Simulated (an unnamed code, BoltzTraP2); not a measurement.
## BaCaTe2 (invented, alpha-NaFeO2 type): band edges, effective masses and transport

How do electrons and holes move in BaCaTe2 (invented, alpha-NaFeO2 type)? Find the band edges, their curvature and the transport coefficients against doping.

Calculated with the unnamed code; DFT PBEsol, scalar-relativistic, plane waves, PAW.

### 1. Set-up

The structure is trigonal, space group R-3m (No. 166). The conventional cell has a = 4.787 Å, b = 4.787 Å, c = 23.452 Å, α = 90.00°, β = 90.00°, γ = 120.00°. Ca has 6 Te at 3.38 Å nearest. Nearest to Ba lie 6 Te at 3.38 Å. Nearest to Te lie 3 Ca at 3.38 Å and 3 Ba at 3.38 Å. Farther neighbours and most contacts between anions are not listed.

### 2. A first look on a coarse mesh

A coarse mesh with broad smearing shows cheaply whether there is a gap and how far the cell is from rest. The later settings follow from it.

Contents of input.yaml:

```yaml
crystal:
  lattice:
    - [2.393556, 1.38192, 7.817323]
    - [-2.393556, 1.38192, 7.817323]
    - [0.0, -2.763841, 7.817323]
  atoms:
    - { symbol: Ca, position: [1.0, 0.0, 0.0] }
    - { symbol: Ba, position: [0.5, 0.5, 0.5] }
    - { symbol: Te, position: [0.25, 0.25, 0.25] }
    - { symbol: Te, position: [0.75, 0.75, 0.75] }
kpoints:
  mp_grid: { grid: [6, 6, 6] }
hamiltonian:
  xc: pbesol
scf:
  occupations: { method: gaussian, width: 0.1 }
output:
  forces: true
  stress: true
  eigenvalues: true
```

Launch:

```console
$ dft run input.yaml --threads 2 --pin off --max-ram 5120MiB --backend cpu --events-out ev --progress --plain --runs-dir out
```

Numbers of over 12 decimals in the logs are rounded to 6 here.

The log of the run:

```text
basis.fft_grid_basis auto: the FFT boxes are laid along the combinations [[1, 0, -1], [0, 1, -1], [0, 0, 1]] of the cell's own vectors, 4.787, 4.787 and 8.292 Å long. The dense box has 32×32×60 points. Along the cell's own vectors, as sized, it would have 60×60×60, 3.52 times as many. Of the 12 symmetry operations that the crystal satisfies within crystal.symmetry.tolerance (time reversal apart; of a slab, those that [...]
Engine: dft, aarch64-unknown-linux-gnu
Pseudopotentials: kind: paw
Pseudopotential: Ca, paw, valence charge 10, recommended cutoff 420 eV (normal), Ca.paw
Pseudopotential: Ba, paw, valence charge 10, recommended cutoff 420 eV (normal), Ba.paw
Pseudopotential: Te, paw, valence charge 16, recommended cutoff 420 eV (normal), Te.paw
Functional definition: PBEsol
  exchange = pbesol_x
  correlation = pbesol_c
Crystal: 4 atoms, lattice volume = 155.144 Å³
Basis set: ecut = 420 eV, 2961 PW (Γ), FFT grids on a1−a3, a2−a3, a3, exchange–correlation on 64×64×120 points (8 copies of the dense FFT grid, shifted against one another)
Bands: 32, of which v1, the nominal top of the filled ones, is band 26 counted from 1 (25 counted from 0)
Symmetry: 12 space group operations
Space group: R-3m (ITA 166), of the structure as read, at distance tolerance 5.4e-5 Å
k-points: 32 of 216
Non-local potential: Ca, projectors of the file, l = 0: 3, l = 1: 2, l = 2: 2
Non-local potential: Ba, projectors of the file, l = 0: 3, l = 1: 2, l = 2: 2, l = 3: 2
Non-local potential: Te, projectors of the file, l = 0: 2, l = 1: 2, l = 2: 2, l = 3: 2
PAW form: soft (Blöchl's): semilocal exchange-correlation on the pseudo side does not see the compensation charge
PAW frozen core: Ca, regenerated for the run's functional, and the local potential with it (the file was generated under x = pbe(κ = 0.804, μ = 0.219515), c = pbe(β = 0.066725))
PAW frozen core: Ba, regenerated for the run's functional, and the local potential with it (the file was generated under x = pbe(κ = 0.804, μ = 0.219515), c = pbe(β = 0.066725))
PAW frozen core: Te, regenerated for the run's functional, and the local potential with it (the file was generated under x = pbe(κ = 0.804, μ = 0.219515), c = pbe(β = 0.066725))
PAW one-centre angular grid: Ca, 110 points (default); XC on 64 Gauss nodes
PAW one-centre angular grid: Ba, 194 points (default); XC on 64 Gauss nodes
PAW one-centre angular grid: Te, 590 points (default); XC on 64 Gauss nodes
Initial density: superposition of atomic densities (neutral atoms: chi_scale 0, normalization atom), corrected by the library's trained network
Initial wavefunctions: pseudopotential atomic-orbital guess
Functional: x = pbesol(κ = 0.804, μ = 0.123457), c = pbesol(β = 0.046)
SCF iter   1: F=—  HF=-21465.959821 eV  |F-HF|=—  |Δ(HF+E_count)|=         —  Δρ=2.21e-3  dr2=1.38e-2  ethr=1.77e-3  ⟨swp⟩=8.8  Hψ=5439  notcnv=0
preconditioner: auto → Resta (q_TF=auto, 2.274 Å⁻¹)  ε∞=3.2  [insulator: Δε(μ)=1.559 eV  Ē_g=9.353 eV  σ=0.100 eV  W_gap=1.00  n_scr=28 (ndim 8)  ℏωp=14.0 eV  f_vac=0.006  D(μ)=0.00/eV (n_scr^D=0)  ε∞_Penn≈3.2]
SCF iter   2: F=—  HF=-21465.956731 eV  |F-HF|=—  |Δ(HF+E_count)|=   3.09e-3  Δρ=1.07e-3  dr2=2.95e-3  ethr=2.66e-5  ⟨swp⟩=2.2  Hψ=1837  notcnv=0  defer=5
SCF iter   3: F=—  HF=-21465.956550 eV  |F-HF|=—  |Δ(HF+E_count)|=   1.81e-4  Δρ=2.86e-4  dr2=1.90e-4  ethr=5.67e-6  ⟨swp⟩=2.3  Hψ=1458  notcnv=0  defer=2
automatic band count: iteration 3 solves 31 bands in place of 32: the levels show a gap, and the empty bands left out lie too high to hold charge; the band table lists the bands solved (type scf.n_extra_bands for more)
SCF iter   4: F=—  HF=-21465.956612 eV  |F-HF|=—  |Δ(HF+E_count)|=   6.20e-5  Δρ=8.97e-5  dr2=7.26e-5  ethr=3.66e-7  ⟨swp⟩=2.6  Hψ=1756  notcnv=0  defer=2
SCF iter   5: F=—  HF=-21465.956606 eV  |F-HF|=—  |Δ(HF+E_count)|=   6.09e-6  Δρ=2.73e-5  dr2=1.65e-6  ethr=1.40e-7  ⟨swp⟩=2.0  Hψ=1181  notcnv=0  defer=2
SCF iter   6: F=—  HF=-21465.956607 eV  |F-HF|=—  |Δ(HF+E_count)|=   1.12e-6  Δρ=1.03e-5  dr2=2.11e-7  ethr=3.18e-9  ⟨swp⟩=2.0  Hψ=1789  notcnv=0  defer=2
SCF iter   7: F=-21465.956607 eV  HF=-21465.956607 eV  |F-HF|=2.40e-9  |Δ(HF+E_count)|=   8.78e-8  Δρ=2.38e-6  dr2=2.04e-8  ethr=1.92e-10  ⟨swp⟩=9.6  Hψ=5362  notcnv=0
SCF 1 converged in 7 iterations: F = -21465.956607 eV  dr2 = 2.04e-8
  greatest PAW one-centre occupation: 0.998 electrons in one spin orbital (limit 2), on the Te atom at site 3 (counted from 0), in its partial waves of l = 2
SCF converged after 7 iterations
Free energy (F): -21465.956607 eV
Harris-Foulkes:  -21465.956607 eV  (|F-HF|=2.40e-9)
Internal energy: -21465.956607 eV  (E = F + TS)
E sigma→0 (E₀):  -21465.956607 eV
Fermi energy:    6.988234 eV
--- Per-component energies (eV) ---
  E_band       = -769.110730
  E_kinetic    = 807.061363
  E_local      = -4036.889034  (includes V_loc(G=0)·N_el)
  E_nonlocal   = -492.228757
  E_hartree    = 2166.141474
  E_xc         = -549.784824
  E_vxc        = -514.773446  (∫ρ·V_xc dr)
  E_paw        = -15147.889846  (= ΣΔE_a)
  E_vpaw       = -864.563820  (= ΣTr[D̂ρ^β])
  E_aug_tail   = -0.000424  (compensation charges beyond the density's cutoff)
  E_ewald      = -4213.386419
  E_core_change = 1.019858  (= ΣΔE_core)
  E_smearing   = -0.000000  (= −TS)
  E_closure    = 0.000000  (closes the sum)
  Σ components = -21465.956607   (vs F -21465.956607, Δ=0.00e0)
--- Forces (eV/Å), atoms counted from 1 ---
  atom   1  Ca    -0.00000000    -0.00000000     0.00000000
  atom   2  Ba     0.00000000     0.00000000    -0.00000000
  atom   3  Te     0.00000000    -0.00000002     0.83924876
  atom   4  Te    -0.00000000     0.00000002    -0.83924876
  max |Σ_I F_I| component: 5.31e-29 eV/Å
--- Stress (GPa, compression-positive) ---
       -1.508367       0.000000      -0.000000
        0.000000      -1.508367       0.000000
        0.000000       0.000000      -1.849233
  P = ⅓ Tr σ = -1.6220 GPa (-16.220 kbar)
--- Band table (eV; the first three rows and the last of 32) ---
  k-point 0: bands = [... 22 lower, 5.1236, 6.1671, 6.1917, 6.1917, 8.8158, 9.1735, 9.1735, 9.1769, ... 1 higher]
  k-point 1: bands = [... 22 lower, 5.1457, 5.2987, 5.9278, 5.9726, 8.9783, 9.3365, 9.6038, 9.6978, ... 1 higher]
  k-point 2: bands = [... 22 lower, 4.8454, 5.1429, 5.4373, 5.6840, 8.7807, 9.3686, 10.0808, 10.2269, ... 1 higher]
  k-point 31: bands = [... 22 lower, 5.4164, 5.4164, 5.7241, 5.7241, 9.1760, 9.2546, 9.7194, 9.7194, ... 1 higher]
```

The job ended after 4.2 s (2 threads of Arm Neoverse V2, shared host; peak memory 0.47 GiB).

Numbers from this step:

```
free energy                         : -21465.9566 eV
pressure                            : -1.622 GPa
energy per atom                     : -5366.4892 eV
volume per atom                     : 38.79 Å³
VBM k                               : 0, 0, 0
CBM k                               : 0, -0.5, -0.5
gap on the ground-state mesh        : 1.596 eV
direct gap on the ground-state mesh : 2.205 eV
```

Force by atom:

| atom | x (eV/Å) | y (eV/Å) | z (eV/Å) | size |
| --- | --- | --- | --- | --- |
| Ca1 | 0.000 | 0.000 | 0.000 | 0.000 |
| Ba2 | 0.000 | 0.000 | 0.000 | 0.000 |
| Te3 | 0.000 | 0.000 | 0.839 | 0.839 |
| Te4 | 0.000 | 0.000 | -0.839 | 0.839 |

The cell starts stretched (-1.6 GPa), and the mesh shows a gap of 1.60 eV.

### 3. Rough relaxation

The start is far from rest, so a rough relaxation on the coarse mesh comes first.

Changes to input.yaml since step 2:

```diff
@@ -20 +20,6 @@
   eigenvalues: true
+relax:
+  adjacent_minimum: "off"
+  f_tol: 0.05
+  max_steps: 80
+  cell: { stress_tol: 0.5 }
```

The log of the run:

```text
[...]
Crystal: 4 atoms, lattice volume = 155.144 Å³
Basis set: ecut = 420 eV, 2961 PW (Γ), FFT grids on a1−a3, a2−a3, a3, exchange–correlation on 64×64×120 points (8 copies of the dense FFT grid, shifted against one another)
Bands: 32, of which v1, the nominal top of the filled ones, is band 26 counted from 1 (25 counted from 0)
Symmetry: 12 space group operations
[...]
k-points: 32 of 216
[...]
SCF iter   1: F=—  HF=-21465.959821 eV  |F-HF|=—  |Δ(HF+E_count)|=         —  Δρ=2.21e-3  dr2=1.38e-2  ethr=1.77e-3  ⟨swp⟩=8.8  Hψ=5439  notcnv=0
[...]
SCF iter   7: F=-21465.956607 eV  HF=-21465.956607 eV  |F-HF|=2.56e-9  |Δ(HF+E_count)|=   8.86e-8  Δρ=2.38e-6  dr2=2.02e-8  ethr=1.92e-10  ⟨swp⟩=11.1  Hψ=5990  notcnv=0
SCF 1 converged in 7 iterations: F = -21465.956607 eV  dr2 = 2.02e-8
[...]
relax step   1: F+E_penalty+E_count = -21465.95660715 eV  Δ(F+E_penalty+E_count) = +0.000e0 eV  max|allowed force component| = 8.392e-1 eV/Å  Δτ_max = 0.0000 Å  P = -1.622 GPa  Ω = 155.144 Å³  (7 SCF iters, dr2 threshold 1.00e-7 eV, accepted)
Crystal: 4 atoms, lattice volume = 149.205 Å³
Basis set: ecut = 420 eV, 2929 PW (Γ), FFT grids on a1−a3, a2−a3, a3, exchange–correlation on 64×64×120 points (8 copies of the dense FFT grid, shifted against one another)
[...]
iter 1 solved again at ethr=2.10e-4 eV; its pass at ethr=3.10e-3 eV (dr2=1.09e-1 eV) is discarded
[...]
SCF iter   6: F=-21466.175752 eV  HF=-21466.175752 eV  |F-HF|=5.88e-8  |Δ(HF+E_count)|=   2.08e-6  Δρ=9.90e-6  dr2=1.94e-7  ethr=7.69e-10  ⟨swp⟩=7.9  Hψ=5966  notcnv=0
SCF 2 converged in 6 iterations: F = -21466.175752 eV  dr2 = 1.94e-7
relax step   2: F+E_penalty+E_count = -21466.17575205 eV  Δ(F+E_penalty+E_count) = -2.191e-1 eV  max|allowed force component| = 5.308e-3 eV/Å  Δτ_max = 0.1950 Å  P = -0.989 GPa  Ω = 149.205 Å³  energy of the carried Pulay correction = +4.129e-4 eV  (6 SCF iters, dr2 threshold 4.00e-7 eV, accepted)
Crystal: 4 atoms, lattice volume = 145.419 Å³
Basis set: ecut = 420 eV, 2815 PW (Γ), FFT grids on a1−a3, a2−a3, a3, exchange–correlation on 64×64×120 points (8 copies of the dense FFT grid, shifted against one another)
[...]
SCF iter   6: F=-21466.189305 eV  HF=-21466.189305 eV  |F-HF|=1.64e-8  |Δ(HF+E_count)|=   1.34e-7  Δρ=3.60e-6  dr2=2.09e-8  ethr=7.69e-10  ⟨swp⟩=8.2  Hψ=5434  notcnv=0
SCF 3 converged in 6 iterations: F = -21466.189305 eV  dr2 = 2.09e-8
relax step   3: F+E_penalty+E_count = -21466.18930492 eV  Δ(F+E_penalty+E_count) = -1.355e-2 eV  max|allowed force component| = 5.176e-2 eV/Å  Δτ_max = 0.0140 Å  P = -0.143 GPa  Ω = 145.419 Å³  energy of the carried Pulay correction = +6.847e-4 eV  (6 SCF iters, dr2 threshold 4.00e-7 eV, accepted)
[...]
relax step   4: F+E_penalty+E_count = -21466.19008299 eV  Δ(F+E_penalty+E_count) = -7.781e-4 eV  max|allowed force component| = 1.374e-3 eV/Å  Δτ_max = 0.0101 Å  P = +0.009 GPa  Ω = 144.853 Å³  energy of the carried Pulay correction = +7.259e-4 eV  (5 SCF iters, dr2 threshold 1.67e-7 eV, accepted)
[...]
SCF iter   1: F=—  HF=-21466.189400 eV  |F-HF|=—  |Δ(HF+E_count)|=         —  Δρ=4.14e-5  dr2=3.92e-7  ethr=6.75e-7  ⟨swp⟩=3.4  Hψ=8161  notcnv=0
eigensolver tolerance schedule: the retry pair's looser diagonalisation over-reported the residual by 893.82 of it (diagonalisation noise at 0.24 of the residual, at the tolerance the schedule requests for it); recorded, not acted on — ethr = c·dr2/N_el stays at c = 1.0e-1
[...]
SCF iter   2: F=—  HF=-21466.189401 eV  |F-HF|=—  |Δ(HF+E_count)|=   8.60e-7  Δρ=2.02e-5  dr2=1.06e-7  ethr=7.54e-10  ⟨swp⟩=2.7  Hψ=2247  notcnv=0
[...]
SCF iter   4: F=-21466.189401 eV  HF=-21466.189401 eV  |F-HF|=4.00e-11  |Δ(HF+E_count)|=   5.98e-9  Δρ=6.99e-7  dr2=6.80e-10  ethr=7.69e-12  ⟨swp⟩=6.4  Hψ=4663  notcnv=0
SCF 5 converged in 4 iterations: F = -21466.189401 eV  dr2 = 6.80e-10
relax step   5: F+E_penalty+E_count = -21466.18940129 eV  Δ(F+E_penalty+E_count) = +6.817e-4 eV  max|allowed force component| = 1.399e-3 eV/Å  Δτ_max = 0.0000 Å  P = +0.007 GPa  Ω = 144.853 Å³  stress off target by 1.86e-2 GPa  SCF on the basis re-selected at this cell (its energy is not comparable with the rows above)  (4 SCF iters)
basis re-selected at this cell: Δ(F+E_penalty+E_count) = +6.817e-4 eV, ΔP = -0.002 GPa vs the last step (what re-selecting the basis moved, of the pressure what is left beyond the Pulay correction that the steps carried, after the strain that the cell walked since its last selection, with what the two solves' SCF thresholds leave and, on support functions, any second-order correction that the steps lacked; it is no m [...]
SCF converged after 4 iterations
Free energy (F): -21466.189401 eV
[...]
Internal energy: -21466.189401 eV  (E = F + TS)
E sigma→0 (E₀):  -21466.189401 eV
Fermi energy:    7.709236 eV
[...]
--- Forces (eV/Å), atoms counted from 1 ---
  atom   1  Ca     0.00000000     0.00000000     0.00000000
  atom   2  Ba     0.00000000     0.00000000    -0.00000000
  atom   3  Te     0.00000000    -0.00000000     0.00139913
  atom   4  Te    -0.00000000     0.00000000    -0.00139913
  max |Σ_I F_I| component: 2.89e-19 eV/Å
--- Stress (GPa, compression-positive) ---
        0.001707       0.000000      -0.000000
        0.000000       0.001707      -0.000000
       -0.000000      -0.000000       0.018645
  P = ⅓ Tr σ = 0.0074 GPa (0.074 kbar)
--- Band table (eV; the first three rows and the last of 32) ---
  k-point 0: bands = [... 22 lower, 5.8096, 6.9775, 6.9775, 7.0720, 9.7676, 9.9211, 9.9211, 9.9378, ... 2 higher]
  k-point 1: bands = [... 22 lower, 5.8220, 5.9935, 6.7147, 6.7253, 9.6692, 10.1414, 10.4210, 10.6049, ... 2 higher]
  k-point 2: bands = [... 22 lower, 5.4207, 5.8068, 6.2321, 6.3885, 9.4193, 10.1340, 11.1079, 11.2019, ... 2 higher]
  k-point 31: bands = [... 22 lower, 6.2274, 6.2274, 6.3469, 6.3469, 9.7806, 10.0934, 10.6053, 10.6053, ... 2 higher]
--- Relaxed structure (4 steps of the walk, 4 accepted, 1 SCFs on fresh bases) ---
  F+E_penalty+E_count = -21466.18940129 eV   max|allowed force component| = 1.399e-3 eV/Å   (the final SCF, on the basis selected at the relaxed cell)
  cell:  # Å, volume = 144.8531 Å³
    - [2.338475, 1.350119, 7.646658]
    - [-2.338475, 1.350119, 7.646658]
    - [0, -2.700238, 7.646658]
  atoms:
    - { symbol: Ca, position: [1.0, 5.551115123125783e-17, -5.551115123125783e-17] }
    - { symbol: Ba, position: [0.5, 0.5, 0.5] }
    - { symbol: Te, position: [0.258484, 0.258484, 0.258484] }
    - { symbol: Te, position: [0.741516, 0.741516, 0.741516] }
```

The job ended after 22 s (2 threads; peak memory 0.5 GiB).

Step by step:

| step | energy less that of the first step (eV) | largest force component (eV/Å) | pressure (GPa) | volume (Å³) |
| --- | --- | --- | --- | --- |
| 1 | 0.0000 | 0.8392 | -1.62 | 155.14 |
| 2 | -0.2191 | 0.0053 | -0.99 | 149.21 |
| 3 | -0.2327 | 0.0518 | -0.14 | 145.42 |
| 4 | -0.2335 | 0.0014 | 0.01 | 144.85 |
| 5* | -0.2328 | 0.0014 | 0.01 | 144.85 |

Relaxation steps marked * repeat the geometry before them on a plane-wave basis chosen anew for their cell, so energy and pressure can jump there.

The run keeps the 12 symmetry operations that it works with, so distortions that break them were not tested.

| conventional cell, symmetrised | before | after | change |
| --- | --- | --- | --- |
| a (Å) | 4.787 | 4.677 | -2.3 % |
| b (Å) | 4.787 | 4.677 | -2.3 % |
| c (Å) | 23.452 | 22.940 | -2.2 % |
| volume (Å³/atom) | 38.79 | 36.21 | -6.6 % |

The atoms that moved most (Å, as changes of fractional coordinates times the final cell):

| atom | dx | dy | dz | length |
| --- | --- | --- | --- | --- |
| Te3 | 0.000 | 0.000 | 0.195 | 0.195 |
| Te4 | 0.000 | 0.000 | -0.195 | 0.195 |

The relaxed structure:

```cif
data_structure
_symmetry_space_group_name_H-M 'P 1'
_symmetry_Int_Tables_number 1
_cell_length_a 8.1094
_cell_length_b 8.1094
_cell_length_c 8.1094
_cell_angle_alpha 33.520
_cell_angle_beta 33.520
_cell_angle_gamma 33.520
_cell_volume 144.85
loop_
_atom_site_label
_atom_site_type_symbol
_atom_site_fract_x
_atom_site_fract_y
_atom_site_fract_z
_atom_site_occupancy
Ca1 Ca 0.00000 0.00000 0.00000 1
Ba2 Ba 0.50000 0.50000 0.50000 1
Te3 Te 0.25848 0.25848 0.25848 1
Te4 Te 0.74152 0.74152 0.74152 1
```

Numbers from this step:

| Quantity | Value |
| --- | --- |
| free energy | -21466.1894 eV |
| pressure | 0.007353 GPa |
| energy per atom | -5366.5474 eV |
| volume per atom | 36.21 Å³ |
| gap on the ground-state mesh | 1.283 eV |
| direct gap on the ground-state mesh | 2.015 eV |

The relaxation ends with a largest force component of 0.0014 eV/Å and a pressure of 0.01 GPa.

### 4. Relaxing the structure

Gaps and masses hang on the geometry, which is therefore relaxed at this level first.

Contents of input.yaml:

```yaml
crystal:
  lattice:
    - [2.3384747817, 1.3501188817, 7.6466576115]
    - [-2.3384747817, 1.3501188817, 7.6466576115]
    - [0.0, -2.7002382524, 7.6466575251]
  atoms:
    - { symbol: Ca, position: [1.0, 0.0, 0.0] }
    - { symbol: Ba, position: [0.5, 0.5, 0.5] }
    - { symbol: Te, position: [0.2584841842, 0.2584841842, 0.2584841842] }
    - { symbol: Te, position: [0.7415158158, 0.7415158158, 0.7415158158] }
kpoints:
  mp_grid: { grid: [9, 9, 9] }
hamiltonian:
  xc: pbesol
scf:
  occupations: { method: gaussian, width: 0.02 }
output:
  forces: true
  stress: true
  eigenvalues: true
relax:
  adjacent_minimum: "off"
  f_tol: 0.005
  max_steps: 80
  cell: { stress_tol: 0.05 }
```

The log of the run:

```text
[...]
Crystal: 4 atoms, lattice volume = 144.853 Å³
Basis set: ecut = 420 eV, 2815 PW (Γ), FFT grids on a1−a3, a2−a3, a3, exchange–correlation on 64×64×120 points (8 copies of the dense FFT grid, shifted against one another)
Bands: 32, of which v1, the nominal top of the filled ones, is band 26 counted from 1 (25 counted from 0)
Symmetry: 12 space group operations
[...]
cell:  # Å, volume = 144.8531 Å³
    - [2.338475, 1.350119, 7.646658]
    - [-2.338475, 1.350119, 7.646658]
    - [0.0, -2.700238, 7.646658]
  atoms:
    - { symbol: Ca, position: [1.0, -5.551115123125783e-17, -5.551115123125783e-17] }
    - { symbol: Ba, position: [0.500000, 0.500000, 0.500000] }
    - { symbol: Te, position: [0.2584841842, 0.2584841842, 0.2584841842] }
    - { symbol: Te, position: [0.741516, 0.741516, 0.741516] }
[key lines of the parts left out:]
SCF converged after 5 iterations
Free energy (F): -21466.190326 eV
Fermi energy:    7.728564 eV
P = ⅓ Tr σ = 0.0031 GPa (0.031 kbar)
```

Run time: 22 s. Hardware: 2 threads; peak memory 0.62 GiB.

Little changed from the start: no atom moved by 0.005 Å and no cell edge by 0.1 %.

Numbers from this step:

* free energy: -21466.1903 eV
* pressure: 0.003089 GPa
* energy per atom: -5366.5476 eV
* CBM k: 0.1111, -0.4444, -0.4444
* gap on the ground-state mesh: 1.315 eV
* direct gap on the ground-state mesh: 2.028 eV

(Continued in part 2 of 3.)

[Launcher and loader lines and one remark on files are left out of these logs.]

[Logs are printed without paths, hosts, clocks, repeated set-up lines and the standing remarks that a program may print on its own settings, such as how far it seeks lower states.]

[Hosts, paths, dates, database ids (printed as entryN), source tags and the programs' standing remarks are cut or masked in the printed files.]
